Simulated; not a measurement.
# 1T-PdTe2 monolayer in a perpendicular field, part 2 of 2

Wanted: the out-of-plane response of the 1T-PdTe2 monolayer. A positive field points along +c.

Plane-wave DFT, PBE-D3(BJ), built-in PAW (set soft_1); PAW set soft_1.

So far. Step 2 (Relaxation): The lattice constant a goes from 4.030 to 3.962 Å.

## Step 3: Single point, field 0

A sawtooth potential applies the field, turning back in the middle of the vacuum. With the dipole correction the typed value is the field outside the slab. The induced dipole is small, so the SCF threshold is tight.

The cell differs from the one that the last finished run ended in (c 36.041 → 20.818 Å).

input.yaml reads:

```yaml
crystal:
  lattice:
    - [3.9619147725, 0.0, 0.0]
    - [-1.9809573862, 3.4311188406, 0.0]
    - [0.0, 0.0, 20.8183262352]
  atoms:
    - { symbol: Te, position: [0.6666666667, 0.3333333333, 0.4323114115] }
    - { symbol: Pd, position: [0.0, 0.0, 0.5] }
    - { symbol: Te, position: [0.3333333333, 0.6666666667, 0.5676885885] }
kpoints:
  mp_grid: { grid: [12, 12, 1] }
  band_path:
    path: [[0, 0, 0], [0.5, 0, 0], [0.33333333, 0.33333333, 0], [0, 0, 0]]
    npoints: 16
hamiltonian:
  xc: pbe
  dispersion: d3bj
  pseudopotentials: { kind: paw, paw: { folder: soft_1 } }
scf:
  occupations: { method: fermi_dirac, width: 0.02585 }
  convergence: { dr2_threshold: 1.0e-10 }
efield:
  axis: 3
  dipole_correction: true
  ramp_position: 0.97
  ramp_width: 0.06
  amplitude: 0
output:
  dos: { projected: true, e_range: [-6, 5] }
  write_potential: true
  write_density: true
  volumetric_format: npy
  elf: true
```

Command:

```
$ dft run input.yaml --threads 2 --pin off --max-ram 3072MiB --backend cpu --events-out ev --progress --plain --runs-dir out
```

Numbers of over 12 decimals in the logs are rounded to 6 here.

The program printed:

```text
[...]
Crystal: 3 atoms, lattice volume = 283.000 Å³
Basis set: ecut = 420 eV, 5589 PW (Γ)
Bands: 30, of which v1, the nominal top of the filled ones, is band 25 counted from 1 (24 counted from 0)
Symmetry: 6 space group operations
k-points: 19 of 144 (time reversal used)
[...]
SCF iter   1: F=—  HF=-20938.083585 eV  |F-HF|=—  |Δ(HF+E_count)|=         —  Δρ=7.60e-2  dr2=2.51e1  ethr=3.10e-3  p=0.000 e·Å  D=2.35e-15 V/Å  ΔV_dip=-0.00 eV  dr2_dipole=4.11e-8  V_vac-E_F(+/−)=3.78/3.78 eV  ⟨swp⟩=12.5  Hψ=3388  notcnv=0
efield: sawtooth ramp at fractional position 0.9700 (set: `efield.ramp_position`, or a place that a band, a saddle search or an elastic batch's reference lends), width 0.0600; the density the first Hamiltonian is built on has a dipole p = 0.000 e·Å; the dipole correction subtracts the counter field D = 2.35e-15 V/Å, which shifts the + side's vacuum level by -0.00 eV against the − side's; the planar-averaged density in the ramp window peaks in size at 5.6e-7 e/Å³
[...]
SCF iter   2: F=—  HF=-20938.916511 eV  |F-HF|=—  |Δ(HF+E_count)|=   8.33e-1  Δρ=7.04e-2  dr2=2.07e1  ethr=3.10e-3  p=0.000 e·Å  D=4.10e-5 V/Å  ΔV_dip=-0.00 eV  dr2_dipole=5.15e-7  V_vac-E_F(+/−)=5.58/5.58 eV  ⟨swp⟩=4.8  Hψ=1629  notcnv=0  defer=14
[...]
SCF iter  12: F=-20934.721199 eV  HF=-20934.721199 eV  |F-HF|=7.28e-11  |Δ(HF+E_count)|=  1.27e-10  Δρ=9.15e-8  dr2=4.52e-11  ethr=1.00e-12  p=-0.000 e·Å  D=-1.44e-7 V/Å  ΔV_dip=0.00 eV  dr2_dipole=6.09e-12  V_vac-E_F(+/−)=4.43/4.43 eV  ⟨swp⟩=7.3  Hψ=1866  notcnv=0
SCF 1 converged in 12 iterations: F = -20934.721199 eV  dr2 = 4.52e-11
[...]
NSCF: frozen V_eff on 49 k-points
efield: sawtooth ramp at fractional position 0.9700 (kept from the solve that this one continues, or follows in the run), width 0.0600; the density the first Hamiltonian is built on has a dipole p = -0.000 e·Å; the dipole correction subtracts the counter field D = -1.44e-7 V/Å, which shifts the + side's vacuum level by +0.00 eV against the − side's; the planar-averaged density in the ramp window peaks in size at 5.7e-7 e/Å³
WARN: The output density's exchange-correlation potential varies sharply where the density is thin. Do not read a vacuum level from v_tot or v_xc, or from such a field of the output density. On a cell that repeats whose density bears no net charge and no dipole along the vacuum's axis use v_es (v_loc + v_h of the components); under efield.dipole_correction with no amplitude use v_es + v_field, which holds any externa [...]
SCF converged after 12 iterations
Free energy (F): -20934.721199 eV
[...]
Internal energy: -20934.720422 eV  (E = F + TS)
E sigma→0 (E₀):  -20934.720811 eV
Entropy (-TS):   -0.000778 eV (-0.259 meV/atom)
Fermi energy:    0.044676 eV
Dipole field:    D = 0.000003 V/Å  (p = 0.000004 e·Å, saw-weighted, corrected)
Work function:   Φ+ = 4.4286 eV   Φ− = 4.4286 eV
Levels:          The Fermi level and band energies are counted from a zero that moves with the ramp; work functions are not
[...]
--- Band table (eV; the first three rows and the last of 19) ---
  k-point 0: bands = [... 21 lower, -2.1981, -0.9080, -0.0029, -0.0029, 1.6724, 1.6724, 3.7230, 3.9759, ... 1 higher]
  k-point 1: bands = [... 21 lower, -2.2626, -0.8030, -0.3538, -0.1032, 1.2130, 1.5966, 3.8650, 4.1237, ... 1 higher]
  k-point 2: bands = [... 21 lower, -2.4766, -1.0837, -0.5255, -0.4117, 0.3961, 1.4712, 4.1693, 4.3668, ... 1 higher]
  k-point 18: bands = [... 21 lower, -3.4033, -2.6752, -2.1323, -2.1323, 0.4365, 0.4365, 4.8151, 6.2970, ... 1 higher]
```

It took 19 s on 2 threads of Arm Neoverse V1, shared host; peak memory 0.57 GiB.

The column dr2 measures how far the density is from self-consistency, as an energy; F and HF (Harris–Foulkes) agree once it is small.

This step gave:

```
energy at zero smearing            : -20934.7208 eV
dipole along the normal            : 4.14e-6 e·Å
gap along the path                 : 0.1254 eV
smallest direct gap along the path : 0.7290 eV
ionisation energy, upper face      : 4.476 eV
electron affinity, upper face      : 4.351 eV
gap, the smaller of path and mesh  : 0.1254 eV
```

Running mean over a fixed 2.7 Å (it still follows the layers) of the planar mean; the ramp of the sawtooth is left out. The electron's electrostatic potential energy less the Fermi level by z:

z (Å), electron's electrostatic potential energy less the Fermi level (eV) and a bar from the least value:
```
     2.89       4.43 ##############################
     3.33       4.43 ##############################
     3.76       4.43 ##############################
     4.05       4.43 ##############################
     4.48       4.43 ##############################
     4.92       4.42 ##############################
     5.35       4.41 ##############################
     5.78       4.38 ##############################
     6.07       4.32 ##############################
     6.51       4.10 #############################
     6.94       3.36 ###########################
     7.37       1.92 ########################
     7.81       0.46 ####################
     8.24      -1.25 ###############
     8.53      -2.49 ############
     8.96      -4.41 #######
     9.40      -6.19 ###
     9.83      -7.06 #
    10.26      -7.30 
    10.55      -7.30 
    10.99      -7.06 #
    11.42      -6.19 ###
    11.85      -4.41 #######
    12.29      -2.49 ############
    12.58      -1.25 ###############
    13.01       0.46 ####################
    13.45       1.92 ########################
    13.88       3.36 ###########################
    14.31       4.10 #############################
    14.75       4.32 ##############################
    15.04       4.38 ##############################
    15.47       4.41 ##############################
    15.90       4.42 ##############################
    16.34       4.43 ##############################
    16.77       4.43 ##############################
    17.06       4.43 ##############################
    17.49       4.43 ##############################
    17.93       4.43 ##############################
```

The density of states has structure finer than the step of the table below, so its rows give means over 0.25 eV, whole bins alone (the curve runs from -6 to 2.05 eV). Peaks (eV: height): -5.200: 10.6, -4.920: 11.0, -4.130: 8.92, -3.990: 9.71, -3.770: 8.18, -2.090: 6.62, 0.400: 8.94.

Density of states against energy, zero at the Fermi level of the run, which the smearing sets inside the gap; means over each step:

```tsv
energy (eV)	density of states (states/eV a cell)
-5.75	1.20
-5.50	1.79
-5.25	4.60
-5.00	7.24
-4.75	3.56
-4.50	4.29
-4.25	4.17
-4.00	6.28
-3.75	4.87
-3.50	1.72
-3.25	2.99
-3.00	4.56
-2.75	2.69
-2.50	1.57
-2.25	2.95
-2.00	3.40
-1.75	3.29
-1.50	2.32
-1.25	1.81
-1.00	1.99
-0.75	1.58
-0.50	1.61
-0.25	0.546
0.00	0.186
0.25	2.95
0.50	2.98
0.75	3.02
1.00	3.64
1.25	2.60
1.50	0.637
1.75	0.00791
```

Projected DOS per atom over height of the atomic layer and energy from the Fermi level. Layers: Te Pd Te from below.

Ten even steps from '_' (0.00 states/eV) to '@' (4.29 states/eV), each cell a mean:
```
______
______
::..::
--..--
::..::
______
______
..__..
..__..
..__..
::..::
::::::
......
::==::
__++__
__**__
::@@::
..++..
..++..
::@@::
..::..
______
```
Columns: height of the atomic layer (Å) from 9 to 11.8; rows upwards: energy from the Fermi level (eV) from -5.96 to 2.05.

Electronic bands along the path, in eV, zero at the Fermi level of the run, which the smearing sets inside the gap:

```tsv
point	band 22	band 23	band 24	band 25	band 26	band 27	band 28	band 29
Γ	-2.24	-0.95	-0.05	-0.05	1.63	1.63	3.68	3.93
halfway	-2.81	-1.76	-0.93	-0.82	0.17	1.36	4.19	4.67
M	-3.33	-2.84	-2.10	-1.91	0.92	1.35	3.49	4.87
halfway	-3.33	-3.18	-2.05	-1.89	0.51	0.82	4.38	5.76
K	-3.45	-2.72	-2.18	-2.18	0.39	0.39	4.77	6.25
halfway	-2.98	-1.81	-1.75	-0.64	0.41	0.73	4.71	4.79
Γ	-2.24	-0.95	-0.05	-0.05	1.63	1.63	3.68	3.93
```

Valence density in the ca plane at fractional y = 0.000, with atoms of Pd within 0.2 Å of it. It is the smooth field of the valence electrons, not physical close to the nuclei.

Ten steps, logarithmic in the rise over the least value, from '0' (0 e/Å³) to '9' (16 e/Å³), each cell a mean:
```
00000000000000000000136898521000000000000000
00000000000000000000123665321000000000000000
00000000000000000001122232221100000000000000
00000000000000000011222111222110000000000000
00000000000000000012222111222210000000000000
00000000000000000012222111222210000000000000
00000000000000000011222222221110000000000000
00000000000000000001122444221100000000000000
00000000000000000000125787421000000000000000
00000000000000000000136999631000000000000000
```
Columns run along c (16.0 Å, from fractional 0.08 to 0.85 of the cell), rows up along a (4.0 Å). Atoms in or near the plane, at fractional coordinates: Pd at (0.50, 0.00).

Electrostatic potential energy in the ca plane at fractional y = 0.000, with atoms of Pd within 0.2 Å of it. With pseudopotentials it is smooth inside the atoms' cores, unlike the true potential.

Values in eV, 6 rows by 16 columns, each cell a mean:
```
  4   4   4   4   4   4   4   0 -25 -20   2   4   4   4   4   4
  4   4   4   4   4   4   3   0  -6  -4   0   3   4   4   4   4
  4   4   4   4   4   4   1  -5   0  -1  -4   2   4   4   4   4
  4   4   4   4   4   4   1  -3   0  -1  -3   2   4   4   4   4
  4   4   4   4   4   4   3   1 -12  -9   1   4   4   4   4   4
  4   4   4   4   4   4   4   0 -27 -22   2   4   4   4   4   4
```
Columns run along c (16.0 Å, from fractional 0.08 to 0.85 of the cell; values clipped at the 3rd and 97th percentile), rows up along a (4.0 Å). Atoms in or near the plane, at fractional coordinates: Pd at (0.50, 0.00).

ELF in the ca plane at fractional y = 0.000, with atoms of Pd within 0.2 Å of it. It is the smooth field of the valence electrons, not physical close to the nuclei.

Ten even steps from '0' (0.00) to '9' (0.69), each cell a mean:
```
00000000000000000001236545632100000000000000
00000000000000000123334565333321000000000000
00000000000000012466764333467654210000000000
00000000000000136898876434678898531000000000
00000000000001257998776424677999742000000000
00000000000000247998876434678999641000000000
00000000000000124678875333578876420000000000
00000000000000001235543454345532100000000000
00000000000000000012335555433210000000000000
00000000000000000001246434632100000000000000
```
Columns run along c (16.0 Å, from fractional 0.08 to 0.85 of the cell), rows up along a (4.0 Å). Atoms in or near the plane, at fractional coordinates: Pd at (0.50, 0.00).

The gap is 0.13 eV, with the valence edge 4.48 eV and the conduction edge 4.35 eV under the upper vacuum level. Spin-orbit coupling, left out in this run, matters for the bands of elements this heavy.

## Step 4: Atoms held, field 0.1 V/Å

input.yaml: that of step 3 with these lines changed.

```diff
@@ -24,7 +24,6 @@
   dipole_correction: true
-  ramp_position: 0.97
-  ramp_width: 0.06
-  amplitude: 0
+  ramp_position: 0.9558
+  ramp_width: 0.0884
+  amplitude: 0.1
 output:
-  dos: { projected: true, e_range: [-6, 5] }
   write_potential: true
@@ -32,2 +31 @@
   volumetric_format: npy
-  elf: true
```

The program printed:

```text
[...]
Crystal: 3 atoms, lattice volume = 283.000 Å³
Basis set: ecut = 420 eV, 5589 PW (Γ)
Bands: 30, of which v1, the nominal top of the filled ones, is band 25 counted from 1 (24 counted from 0)
Symmetry: 6 space group operations
k-points: 19 of 144 (time reversal used)
[...]
k-point 0: bands = [... 21 lower, -2.1990, -0.9088, -0.0037, -0.0037, 1.6716, 1.6716, 3.6097, 4.0412, ... 1 higher]
  k-point 1: bands = [... 21 lower, -2.2635, -0.8039, -0.3545, -0.1040, 1.2122, 1.5958, 3.7346, 4.2159, ... 1 higher]
  k-point 2: bands = [... 21 lower, -2.4775, -1.0847, -0.5263, -0.4125, 0.3953, 1.4704, 4.0163, 4.4863, ... 1 higher]
  k-point 18: bands = [... 21 lower, -3.4041, -2.6759, -2.1360, -2.1301, 0.4355, 0.4360, 4.8133, 6.2667, ... 1 higher]
[key lines of the parts left out:]
SCF converged after 12 iterations
Free energy (F): -20934.723311 eV
Fermi energy:    0.043872 eV
Dipole field:    D = 0.027007 V/Å  (p = 0.042237 e·Å, saw-weighted, corrected)
```

The job ended after 19 s (2 threads; peak memory 0.51 GiB; 38 s of CPU time).

The dipole is 0.0422 e·Å, and the gap 0.125 eV.

## Step 5: Single point, field -0.1 V/Å

input.yaml: that of step 4 with these lines changed.

```diff
@@ -26,3 +26,3 @@
   ramp_width: 0.0884
-  amplitude: 0.1
+  amplitude: -0.1
 output:
```

The program printed:

```text
[...]
Crystal: 3 atoms, lattice volume = 283.000 Å³
Basis set: ecut = 420 eV, 5589 PW (Γ)
Bands: 30, of which v1, the nominal top of the filled ones, is band 25 counted from 1 (24 counted from 0)
Symmetry: 6 space group operations
k-points: 19 of 144 (time reversal used)
[...]
k-point 0: bands = [... 21 lower, -2.1990, -0.9088, -0.0037, -0.0037, 1.6716, 1.6716, 3.6097, 4.0412, ... 1 higher]
  k-point 1: bands = [... 21 lower, -2.2635, -0.8039, -0.3545, -0.1040, 1.2122, 1.5958, 3.7346, 4.2159, ... 1 higher]
  k-point 2: bands = [... 21 lower, -2.4775, -1.0847, -0.5263, -0.4125, 0.3953, 1.4704, 4.0163, 4.4863, ... 1 higher]
  k-point 18: bands = [... 21 lower, -3.4041, -2.6759, -2.1360, -2.1301, 0.4355, 0.4360, 4.8133, 6.2667, ... 1 higher]
[key lines of the parts left out:]
SCF converged after 12 iterations
Free energy (F): -20934.723311 eV
Fermi energy:    0.043872 eV
Dipole field:    D = -0.027007 V/Å  (p = -0.042237 e·Å, saw-weighted, corrected)
```

Elapsed: 20 s, on 2 threads; peak memory 0.51 GiB.

The dipole is -0.0422 e·Å, and the gap 0.125 eV.

## Step 6: Response, atoms held

This step: plane-wave DFT, PBE-D3(BJ), built-in PAW (set soft_1); response to a field along the normal, atoms held; PAW set soft_1.

The dipoles give the slope, and the difference of two potentials shows where the field is screened.

Numbers from this step:

```
equivalent conductor thickness p/(ε₀AE) : 5.622 Å
distance between the outer atoms        : 2.818 Å
```

The dipole of the cell by applied field:

```tsv
applied field (V/Å)	dipole of the cell (e·Å)
-0.1000	-0.0422
0.0000	4.1e-6
0.1000	0.0422
```

Local field over the applied field, running mean. From the potentials at -0.1 and 0.1 V/Å; running mean over 2.5 Å. The local field over applied field by z:

z (Å), local field over applied field and a bar from the least value:
```
      4.5      0.995 ##############################
      5.0      0.988 ##############################
      5.5      0.970 #############################
      6.0      0.929 ############################
      6.5      0.847 ##########################
      7.0      0.712 #####################
      7.5      0.546 ################
      8.0      0.373 ###########
      8.5      0.214 #######
      9.0      0.095 ###
      9.5      0.030 #
     10.0      0.002 
     10.5     -0.004 
     11.0      0.009 
     11.5      0.048 ##
     12.0      0.132 ####
     12.5      0.269 ########
     13.0      0.435 #############
     13.5      0.608 ##################
     14.0      0.767 #######################
     14.5      0.883 ###########################
     15.0      0.947 #############################
     15.5      0.978 #############################
     16.0      0.991 ##############################
     16.5      0.997 ##############################
```

Electrons, planar mean, per unit field. Induced electron density against z:

z (Å), induced electron density (e/Å³ per V/Å) and a bar from the least value:
```
     4.05    0.00001 ###############
     4.34    0.00002 ###############
     4.77    0.00004 ###############
     5.06    0.00007 ###############
     5.49    0.00015 ################
     5.78    0.00025 ################
     6.07    0.00041 #################
     6.51    0.00083 ###################
     6.79    0.00129 #####################
     7.08    0.00193 ########################
     7.52    0.00299 #############################
     7.81    0.00325 ##############################
     8.24    0.00198 ########################
     8.53    0.00107 ####################
     8.82    0.00092 ###################
     9.25    0.00037 #################
     9.54    0.00026 ################
     9.83    0.00010 ###############
    10.26    0.00015 ################
    10.55   -0.00015 ##############
    10.99   -0.00010 ###############
    11.28   -0.00026 ##############
    11.57   -0.00037 #############
    12.00   -0.00092 ###########
    12.29   -0.00107 ##########
    12.58   -0.00198 ######
    13.01   -0.00325 
    13.30   -0.00299 #
    13.73   -0.00193 ######
    14.02   -0.00129 #########
    14.31   -0.00083 ###########
    14.75   -0.00041 #############
    15.04   -0.00025 ##############
    15.32   -0.00015 ##############
    15.76   -0.00007 ###############
    16.05   -0.00004 ###############
    16.48   -0.00002 ###############
    16.77   -0.00001 ###############
```

The smaller of the gaps on the path and on the k-mesh, counted as 0 under 0.03 eV. The gap stays at 0.125 eV for applied field from -0.1 to 0.1 V/Å.

By hand: between -0.1 and 0.1 V/Å the dipole changes by 0.08447 e·Å, a slope of 0.4224 e·Å²/V. A perfect conductor of thickness t has p = ε₀AEt, so t = 180.95 × 0.4224 / 13.594 = 5.62 Å (e/ε₀ = 180.95 V·Å, A in Å²).

The induced dipole is that of a conductor 5.62 Å thick.

## Step 7: What came out

| Property | Result |
| --- | --- |
| gap without field | 0.125 eV |
| ionisation energy, upper face | 4.48 eV |
| electron affinity, upper face | 4.35 eV |
| equivalent conductor thickness, atoms held | 5.62 Å |

What this shows: The induced dipole equals that of a perfect conductor 5.62 Å thick, while the outer atoms lie 2.82 Å apart; an out-of-plane ε follows only once a thickness t is chosen, by 1 − 1/ε = 5.62 Å / t. The gap stays within 0.01 eV of 0.13 eV over the fields run, up to 0.1 V/Å in size. Semilocal functionals give gaps that are too small, and excitons are not included. Spin-orbit coupling is left out, which matters for the bands of elements this heavy.

[Logs are printed without paths, hosts, clocks, repeated set-up lines and the standing remarks that a program may print on its own settings, such as how far it seeks lower states.]

[Hosts, paths, dates, database ids (printed as entryN), source tags and the programs' standing remarks are cut or masked in the printed files.]

[Maps of the electrostatic potential energy from the program leave out the sawtooth potential of an applied field or a dipole correction, so their vacuum need not be flat; planar profiles and work functions include it.]

[The density of states shown here was stored with 400 of the rows of the run's finer table, so its peaks can read low, often by over a quarter, or be missed, and its means over a window can be off by a tenth or more.]
